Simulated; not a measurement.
# Rh(100) / 3 layers Pd(100) / Rh(100): conductance against the set of pseudopotentials, part 2 of 2

Wanted: the least effort in the set of pseudopotentials that serves for the transmission of Rh(100) / 3 layers Pd(100) / Rh(100).

unnamed code; plane-wave DFT, PBE, norm-conserving files; ballistic transport by layer matching (Landauer), zero bias (the session's first sound run).

So far, transmission per spin nearest the Fermi level: step 3 (rung 2) 0.991. Also lead conductance per cell (G₀): step 3 2.16.

### 4. Rung 3

This rung of a ladder sets the set of pseudopotentials to nc-standard, with a cutoff of 1197.3 eV.

This step: plane-wave DFT, PBE, norm-conserving files (standard); ballistic transport by layer matching (Landauer), zero bias.

input.yaml reads:

```yaml
crystal:
  lattice:
    - [2.6891977995, 0.0, 0.0]
    - [0.0, 2.6891977995, 0.0]
    - [0.0, 0.0, 23.2177119129]
  atoms:
    - { symbol: Rh, position: [0.0, 0.0, 0.0409504177] }
    - { symbol: Rh, position: [0.5, 0.5, 0.122851253] }
    - { symbol: Rh, position: [0.0, 0.0, 0.2047520883] }
    - { symbol: Rh, position: [0.5, 0.5, 0.2866529236] }
    - { symbol: Pd, position: [0.0, 0.0, 0.371418755] }
    - { symbol: Pd, position: [0.5, 0.5, 0.4590495823] }
    - { symbol: Pd, position: [0.0, 0.0, 0.5466804097] }
    - { symbol: Rh, position: [0.5, 0.5, 0.631446241] }
    - { symbol: Rh, position: [0.0, 0.0, 0.7133470764] }
    - { symbol: Rh, position: [0.5, 0.5, 0.7952479117] }
    - { symbol: Rh, position: [0.0, 0.0, 0.877148747] }
    - { symbol: Rh, position: [0.5, 0.5, 0.9590495823] }
kpoints:
  mp_grid: { grid: [12, 12, 2] }
hamiltonian:
  xc: pbe
  pseudopotentials: { kind: nc, accuracy: standard }
scf:
  occupations: { method: fermi_dirac, width: 0.1 }
output:
  transmission:
    leads: [[0, 1]]
    kmesh: [18, 18]
    e_range: [-0.27, 0.27]
    de: 0.036
```

Command:

```
$ dft run input.yaml --threads 4 --pin off --max-ram 8192MiB --backend cpu --events-out ev --progress --plain --runs-dir out
```

Numbers of over 12 decimals in the logs are rounded to 6 here.

Output:

```text
[...]
Crystal: 12 atoms, lattice volume = 167.905 Å³
Basis set: ecut = 1197.300995 eV, 15811 PW (Γ)
Bands: 125, of which v1, the nominal top of the filled ones, is band 104 counted from 1 (103 counted from 0)
Symmetry: 16 space group operations
[...]
k-points: 56 of 288
[...]
--- Transmission ---
  basis      : 177 plane waves across, 70 finite elements along
  points     : 55, standing for a mesh of 18 x 18
[...]
filled         : 9.5 meV under the level at which it is neutral
    channels       : 2.172840e0 a spin
[...]
slowest decay  : 0.0452 /Å at (0.5000, 0.2778)
  junction   : crystal 0 to crystal 0, 0.00 to 21.32 Å
    transmission   : 9.675597e-1 a spin
[...]
resistance     : 5.0308e-4 Ω µm² beyond half of each lead's own
[key lines of the parts left out:]
SCF converged after 21 iterations
Free energy (F): -39784.967516 eV
Fermi energy:    21.951429 eV
```

It took 8.4 min on 4 threads of Arm Neoverse V2, shared host; peak memory 3.5 GiB.

This step gave:

| Property | Result |
| --- | --- |
| free energy | -39784.9675 eV |
| energy at zero smearing | -39784.6803 eV |
| Fermi energy | 21.95 eV |
| step of the lead's potential | 1.1 meV |
| ballistic conductance of the lead | 2.31e15 S/m² |
| lead conductance per cell | 2.160 G₀ |
| junction conductance per cell | 0.9980 G₀ |
| estimated errors of the junction's conductance | 0, 0, 9.2, 0.8, 0.9 % (energy step, band edges, k-mesh, leads' steps, distance from neutral) |
| area resistance that the stack adds (contact term taken off, spin by spin) | 0.5031 fΩ m² |

Per spin. Transmission, zone mean against energy, zero at the Fermi level:

| energy (eV) | transmission, zone mean |
| --- | --- |
| -0.270 | 1.28 |
| -0.234 | 1.26 |
| -0.198 | 1.25 |
| -0.162 | 1.25 |
| -0.126 | 1.17 |
| -0.090 | 1.11 |
| -0.054 | 1.10 |
| -0.018 | 0.990 |
| 0.018 | 0.968 |
| 0.054 | 0.943 |
| 0.090 | 0.986 |
| 0.126 | 0.982 |
| 0.162 | 0.955 |
| 0.198 | 0.913 |
| 0.234 | 0.869 |
| 0.270 | 0.846 |

The conductance of the junction is 1.1e15 S/m², 0.11 % under the 1.1e15 S/m² of the last finished run, within the error estimates, leads' steps apart, of 9.2 and 9.2 %.

### 5. Rung 4

This rung of a ladder sets the set of pseudopotentials to dft, with a cutoff of 600 eV.

This step: plane-wave DFT, PBE, PAW files; ballistic transport by layer matching (Landauer), zero bias.

input.yaml, as its differences from that of step 4:

```diff
@@ -22,3 +22,3 @@
   xc: pbe
-  pseudopotentials: { kind: nc, accuracy: standard }
+  pseudopotentials: { kind: paw, source: dft }
 scf:
```

Output:

```text
[...]
Crystal: 12 atoms, lattice volume = 167.905 Å³
Basis set: ecut = 600 eV, 5597 PW (Γ)
Bands: 125, of which v1, the nominal top of the filled ones, is band 104 counted from 1 (103 counted from 0)
Symmetry: 16 space group operations
[...]
k-points: 56 of 288
[...]
--- Transmission ---
  basis      : 89 plane waves across, 51 finite elements along
  points     : 55, standing for a mesh of 18 x 18
[...]
filled         : 9.9 meV under the level at which it is neutral
    channels       : 2.172840e0 a spin
[...]
slowest decay  : 0.0453 /Å at (0.5000, 0.2778)
  junction   : crystal 0 to crystal 0, -0.51 to 20.81 Å
    transmission   : 9.687323e-1 a spin
[...]
resistance     : 5.0198e-4 Ω µm² beyond half of each lead's own
[key lines of the parts left out:]
SCF converged after 10 iterations
Free energy (F): -78558.609414 eV
Fermi energy:    21.413531 eV
```

Wall time 89 s (4 threads); peak memory 1.8 GiB.

This step gave:

```yaml
free_energy: -78558.6094 eV
energy_at_zero_smearing: -78558.3227 eV
fermi_energy: 21.41 eV
step_of_the_lead_s_potential: 1.7 meV
estimated_errors_of_the_lead_s_conductance: 0, 7.8, 0.8 % (band edges, k-mesh, distance from neutral)
lead_conductance_per_cell: 2.159 G₀
junction_conductance_per_cell: 0.9991 G₀
estimated_errors_of_the_junction_s_conductance: 0, 0, 9.2, 1.2, 0.9 % (energy step, band edges, k-mesh, leads' steps, distance from neutral)
area_resistance_that_the_stack_adds_contact_term_taken_off_spin_by_spin: 0.5020 fΩ m²
```

Per spin. The transmission, zone mean by energy, zero at the Fermi level:

| energy (eV) | transmission, zone mean |
| --- | --- |
| -0.270 | 1.28 |
| -0.234 | 1.26 |
| -0.198 | 1.25 |
| -0.162 | 1.25 |
| -0.126 | 1.17 |
| -0.090 | 1.12 |
| -0.054 | 1.10 |
| -0.018 | 0.991 |
| 0.018 | 0.969 |
| 0.054 | 0.944 |
| 0.090 | 0.989 |
| 0.126 | 0.983 |
| 0.162 | 0.956 |
| 0.198 | 0.916 |
| 0.234 | 0.870 |
| 0.270 | 0.844 |

The conductance of the junction is 1.1e15 S/m², 0.11 % over the 1.1e15 S/m² of the last finished run, within the error estimates, leads' steps apart, of 9.2 and 9.2 %.

### 6. The ladder

Times are for 4 threads of Arm Neoverse V2, shared host. The series side by side:

| no. | rung | conductance of the junction (S/m²) | area resistance that the stack adds (contact term taken off, spin by spin) (fΩ m²) | time | memory (GiB) |
| --- | --- | --- | --- | --- | --- |
| 1 | nc-default | 1.07e15 | 0.5023 | 8.7 min | 3.5 |
| 2 | nc-standard | 1.07e15 | 0.5031 | 8.4 min | 3.5 |
| 3 | dft | 1.07e15 | 0.5020 | 89 s | 1.8 |

The runs together. The transmission, zone mean by energy, zero at the Fermi level:

| energy (eV) | nc-default | nc-standard | dft |
| --- | --- | --- | --- |
| -0.270 | 1.28 | 1.28 | 1.28 |
| -0.234 | 1.26 | 1.26 | 1.26 |
| -0.198 | 1.25 | 1.25 | 1.25 |
| -0.162 | 1.25 | 1.25 | 1.25 |
| -0.126 | 1.17 | 1.17 | 1.17 |
| -0.090 | 1.12 | 1.11 | 1.12 |
| -0.054 | 1.09 | 1.10 | 1.10 |
| -0.018 | 0.991 | 0.990 | 0.991 |
| 0.018 | 0.969 | 0.968 | 0.969 |
| 0.054 | 0.945 | 0.943 | 0.944 |
| 0.090 | 0.988 | 0.986 | 0.989 |
| 0.126 | 0.983 | 0.982 | 0.983 |
| 0.162 | 0.956 | 0.955 | 0.956 |
| 0.198 | 0.914 | 0.913 | 0.916 |
| 0.234 | 0.870 | 0.869 | 0.870 |
| 0.270 | 0.848 | 0.846 | 0.844 |

### 7. Results

```
conductance, set of pseudopotentials nc-default  : 1.070×10¹⁵ S/m²
conductance, set of pseudopotentials nc-standard : 1.069×10¹⁵ S/m²
conductance, set of pseudopotentials dft      : 1.070×10¹⁵ S/m²
```

Over the ladder the conductance spans 0.11 %. The choices span 0.11 % in the conductance and a factor of 5.9 in time; none of them is the reference. The program's error estimate for the conductance, leads' steps apart, is near 9.2 %. Pd(100) is compressed by 2.2 % in plane to fit Rh(100), at its own atomic volume.

[Logs are printed without paths, hosts, clocks, repeated set-up lines and the standing remarks that a program may print on its own settings, such as how far it seeks lower states.]

[Hosts, paths, dates, database ids (printed as entryN), source tags and the programs' standing remarks are cut or masked in the printed files.]
